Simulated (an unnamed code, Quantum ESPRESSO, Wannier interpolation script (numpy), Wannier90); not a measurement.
# 1T MoSe2 monolayer: intrinsic spin Hall effect, part 2 of 3

Wanted: a Wannier model of 1T MoSe2 monolayer with spin–orbit coupling and its spin Hall conductivity.

Quantum ESPRESSO and Wannier90; PBE, plane waves, spinors with spin–orbit coupling; Wannier interpolation.

So far. Step 4 (The state with spin–orbit coupling): The run, held to time reversal, converged; its Fermi energy lies at 2.71 eV on this program's zero.

## 8. Wannier90

Level of this step: PBE plane-wave DFT on spinors with spin-orbit coupling, PseudoDojo norm-conserving fully relativistic potentials; Wannier functions (Wannier90).

The subspace is chosen for smoothness across the zone with the frozen states kept; with no localisation steps the functions are the projections of the trial orbitals on that subspace.

The input, w.win:

```
num_wann = 28
num_bands = 94
exclude_bands = 1-28
dis_win_max = 24.07
dis_froz_max = 5.81
dis_num_iter = 40
dis_conv_tol = 1e-7
dis_mix_ratio = 0.8
num_iter = 0
conv_tol = 1e-6
conv_window = 4
num_print_cycles = 50
guiding_centres = true
spinors = true
spn_formatted = true
write_u_matrices = true
begin projections
f=-0.000000,-0.000000,0.500000:s;d
f=0.333333,0.666667,0.606487:s;p
f=0.666667,0.333333,0.393513:s;p
end projections
begin unit_cell_cart
ang
 3.28551919 0.00000000 -0.00000000
 -1.64275960 2.84534308 0.00000000
 -0.00000000 0.00000000 16.16000000
end unit_cell_cart
begin atoms_frac
Mo -0.00000000 -0.00000000 0.50000000
Se 0.33333333 0.66666667 0.60648656
Se 0.66666667 0.33333333 0.39351344
end atoms_frac
mp_grid = 5 5 1
begin kpoints
 0.0000000000 0.0000000000 0.0000000000
 0.0000000000 0.2000000000 0.0000000000
 0.0000000000 0.4000000000 0.0000000000
 ... (the rest of the uniform mesh)
end kpoints
```

Run with:

```bash
> OMP_NUM_THREADS=1 mpirun -n 4 wannier90.x w > wannier90.out
```

Output:

```text
[excerpt: banners, tables of k-points and intermediate centres left out]
                                    SYSTEM
                                    ------
                              Lattice Vectors (Ang)
                    a_1     3.285519   0.000000  -0.000000
                    a_2    -1.642760   2.845343   0.000000
                    a_3    -0.000000   0.000000  16.160000
                   Unit Cell Volume:     151.07062  (Ang^3)
                        Reciprocal-Space Vectors (Ang^-1)
                    b_1     1.912387   1.104117   0.000000
                    b_2    -0.000000   2.208235  -0.000000
                    b_3     0.000000   0.000000   0.388811
 *----------------------------------------------------------------------------*
 |   Site       Fractional Coordinate          Cartesian Coordinate (Ang)     |
 +----------------------------------------------------------------------------+
 | mo   1   0.00000   0.00000   0.50000   |    0.00000   0.00000   8.08000    |
 | se   1   0.33333   0.66667   0.60649   |   -0.00000   1.89690   9.80082    |
 | se   2   0.66667   0.33333   0.39351   |    1.64276   0.94845   6.35918    |
 *----------------------------------------------------------------------------*
                                ------------
[... cut ...]
  WF centre and spread   10  (  0.000000, -0.000000,  8.080000 )     1.35567654
  WF centre and spread   11  (  0.000000, -0.000000,  8.080000 )     1.35567599
  WF centre and spread   12  (  0.000000,  0.000000,  8.080000 )     1.35567599
  WF centre and spread   13  ( -0.000015,  1.896904,  9.785942 )     1.10337883
  WF centre and spread   14  ( -0.000015,  1.896904,  9.785942 )     1.10337884
  WF centre and spread   15  ( -0.000000,  1.896896,  9.827469 )     1.85523923
  WF centre and spread   16  ( -0.000000,  1.896896,  9.827469 )     1.85523925
  WF centre and spread   17  (  0.000015,  1.880963,  9.800039 )     1.74459571
  WF centre and spread   18  (  0.000015,  1.880963,  9.800039 )     1.74459573
  WF centre and spread   19  ( -0.000000,  1.913466,  9.800038 )     1.74460795
  WF centre and spread   20  ( -0.000000,  1.913466,  9.800038 )     1.74460798
  WF centre and spread   21  (  1.642775,  0.948439,  6.374058 )     1.10337883
  WF centre and spread   22  (  1.642775,  0.948439,  6.374058 )     1.10337883
  WF centre and spread   23  (  1.642760,  0.948448,  6.332531 )     1.85523923
  WF centre and spread   24  (  1.642760,  0.948448,  6.332531 )     1.85523921
  WF centre and spread   25  (  1.642744,  0.964380,  6.359961 )     1.74459571
  WF centre and spread   26  (  1.642744,  0.964380,  6.359961 )     1.74459570
  WF centre and spread   27  (  1.642760,  0.931877,  6.359962 )     1.74460796
  WF centre and spread   28  (  1.642760,  0.931877,  6.359962 )     1.74460793
  Sum of centres and spreads ( 13.142077, 22.762745,226.240000 )    44.71333163
         Spreads (Ang^2)       Omega I      =    34.582090582
        ================       Omega D      =     0.054867587
                               Omega OD     =    10.076373519
    Final Spread (Ang^2)       Omega Total  =    44.713331689
 Writing checkpoint file w.chk... done
 *---------------------------------------------------------------------------*
 |                               PLOTTING                                    |
 *---------------------------------------------------------------------------*
 *===========================================================================*
 *===========================================================================*
 All done: wannier90 exiting
```

Hardware: 4 MPI ranks of Intel Xeon at 2.70GHz, shared host.

Wannier90's subspace iteration was stopped at its cap, which is common practice; the check of the interpolation is the first test of the model.

Numbers from this step:

- gauge-invariant spread: 34.58 Å²
- diagonal spread: 0.05487 Å²
- off-diagonal spread: 10.08 Å²
- total spread: 44.71 Å²

## 9. Check of the interpolation

Before any sum the model is held against the path.

The input, w.win:

```
(the same file with)
geninterp = true
```

Run with:

```bash
> OMP_NUM_THREADS=1 postw90.x w > geninterp.out
```

Output:

```text
[excerpt: banners, tables of k-points and intermediate centres left out]
                                    SYSTEM
                                    ------
                              Lattice Vectors (Ang)
                    a_1     3.285519   0.000000  -0.000000
                    a_2    -1.642760   2.845343   0.000000
                    a_3    -0.000000   0.000000  16.160000
                   Unit Cell Volume:     151.07062  (Ang^3)
                        Reciprocal-Space Vectors (Ang^-1)
                    b_1     1.912387   1.104117   0.000000
                    b_2    -0.000000   2.208235  -0.000000
                    b_3     0.000000   0.000000   0.388811
 *----------------------------------------------------------------------------*
 |   Site       Fractional Coordinate          Cartesian Coordinate (Ang)     |
 +----------------------------------------------------------------------------+
 | mo   1   0.00000   0.00000   0.50000   |    0.00000   0.00000   8.08000    |
 | se   1   0.33333   0.66667   0.60649   |   -0.00000   1.89690   9.80082    |
 | se   2   0.66667   0.33333   0.39351   |    1.64276   0.94845   6.35918    |
 *----------------------------------------------------------------------------*
 *-------------------------------- POSTW90 -----------------------------------*
 |  Number of Wannier Functions               :                28             |
 |  Number of electrons per state             :                 1             |
 |  Scissor shift applied to conduction bands :             0.000             |
 |  Number of valence bands                   :       not defined             |
 |  Fermi energy (eV)                         :             0.000             |
 |  Output verbosity (1=low, 5=high)          :                 1             |
[... cut ...]
 *----------------------------------------------------------------------------*
 *----------------------------------------------------------------------------*
 *------------------------Generic Band Interpolation--------------------------*
 |  Compute Properties at given k-points      :                 T             |
 |  Calculate band gradients                  :                 F             |
 |  Write data into a single file             :                 T             |
 *----------------------------------------------------------------------------*
 *---------------------------------- K-MESH ----------------------------------*
 +----------------------------------------------------------------------------+
 |                    Distance to Nearest-Neighbour Shells                    |
 |                    ------------------------------------                    |
 |          Shell             Distance (Ang^-1)          Multiplicity         |
 |          -----             -----------------          ------------         |
 +----------------------------------------------------------------------------+
 | The b-vectors are chosen automatically                                     |
 | The following shells are used:                       1,  2                 |
 +----------------------------------------------------------------------------+
 |                        Shell   # Nearest-Neighbours                        |
 |                        -----   --------------------                        |
 |                          1               2                                 |
 |                          2               6                                 |
 +----------------------------------------------------------------------------+
 | Completeness relation is fully satisfied [Eq. (B1), PRB 56, 12847 (1997)]  |
 +----------------------------------------------------------------------------+
 |                  b_k Vectors (Ang^-1) and Weights (Ang^2)                  |
 |                  ----------------------------------------                  |
 |            No.         b_k(x)      b_k(y)      b_k(z)        w_b           |
 |            ---        --------------------------------     --------        |
 +----------------------------------------------------------------------------+
 |                           b_k Directions (Ang^-1)                          |
 |                           -----------------------                          |
 |            No.           x           y           z                         |
 |            ---        --------------------------------                     |
 +----------------------------------------------------------------------------+
 Reading restart information from file w.chk :
 written on   at 21:13:53 ... done
 *---------------------------------------------------------------------------*
 |                      Generic Band Interpolation routines                  |
 *---------------------------------------------------------------------------*
 |                                All done.                                  |
 *---------------------------------------------------------------------------*
 *===========================================================================*
 *===========================================================================*
 All done: postw90 exiting
```

Wannier model against the run's bands. The electronic bands at the labelled points (eV, zero at the Fermi level; # counts the bands kept):

| point | #11 | #12 | #13 | #14 | #15 | #16 | #17 | #18 |
| --- | --- | --- | --- | --- | --- | --- | --- | --- |
| Γ | -0.89 | -0.89 | -0.88 | -0.88 | 0.19 | 0.19 | 0.55 | 0.55 |
| halfway | -1.65 | -1.65 | -1.57 | -1.57 | 0.28 | 0.28 | 0.81 | 0.81 |
| M | -2.23 | -2.23 | -1.22 | -1.22 | 0.80 | 0.80 | 1.17 | 1.17 |
| halfway | -2.88 | -2.88 | -0.74 | -0.74 | 0.75 | 0.75 | 1.13 | 1.13 |
| K | -3.82 | -3.82 | 0.13 | 0.13 | 0.25 | 0.25 | 0.79 | 0.79 |
| halfway | -2.10 | -2.10 | -0.89 | -0.89 | -0.09 | -0.09 | 0.91 | 0.91 |
| Γ | -0.89 | -0.89 | -0.88 | -0.88 | 0.19 | 0.19 | 0.55 | 0.55 |

The same for DFT:

| point | #11 | #12 | #13 | #14 | #15 | #16 | #17 | #18 |
| --- | --- | --- | --- | --- | --- | --- | --- | --- |
| Γ | -0.89 | -0.89 | -0.88 | -0.88 | 0.19 | 0.19 | 0.55 | 0.55 |
| M | -2.24 | -2.24 | -1.26 | -1.26 | 0.85 | 0.85 | 1.34 | 1.34 |
| K | -3.76 | -3.76 | 0.11 | 0.11 | 0.23 | 0.23 | 0.72 | 0.72 |
| Γ | -0.89 | -0.89 | -0.88 | -0.88 | 0.19 | 0.19 | 0.55 | 0.55 |

This step gave:

- miss along the path near the Fermi energy, r.m.s.: 0.0416 eV
- miss along the path near the Fermi energy, largest: 0.1694 eV

(Part 2 of 3 ends here.)

[Logs and program files are shortened in this print: banners, set-up blocks, solver, clock and traceback lines can be left out without a mark of their own.]

[Logs are printed without paths, hosts, clocks, repeated set-up lines and the standing remarks that a program may print on its own settings, such as how far it seeks lower states.]

[Hosts, paths, dates, database ids (printed as entryN), source tags and the programs' standing remarks are cut or masked in the printed files.]

[Where a cell is said to come from a database of computed structures, the database is the Materials Project.]

[Lattice constants of own cells that a recipe calls measured were typed without a cited source.]

[This study's Quantum ESPRESSO runs used version 7.5.]
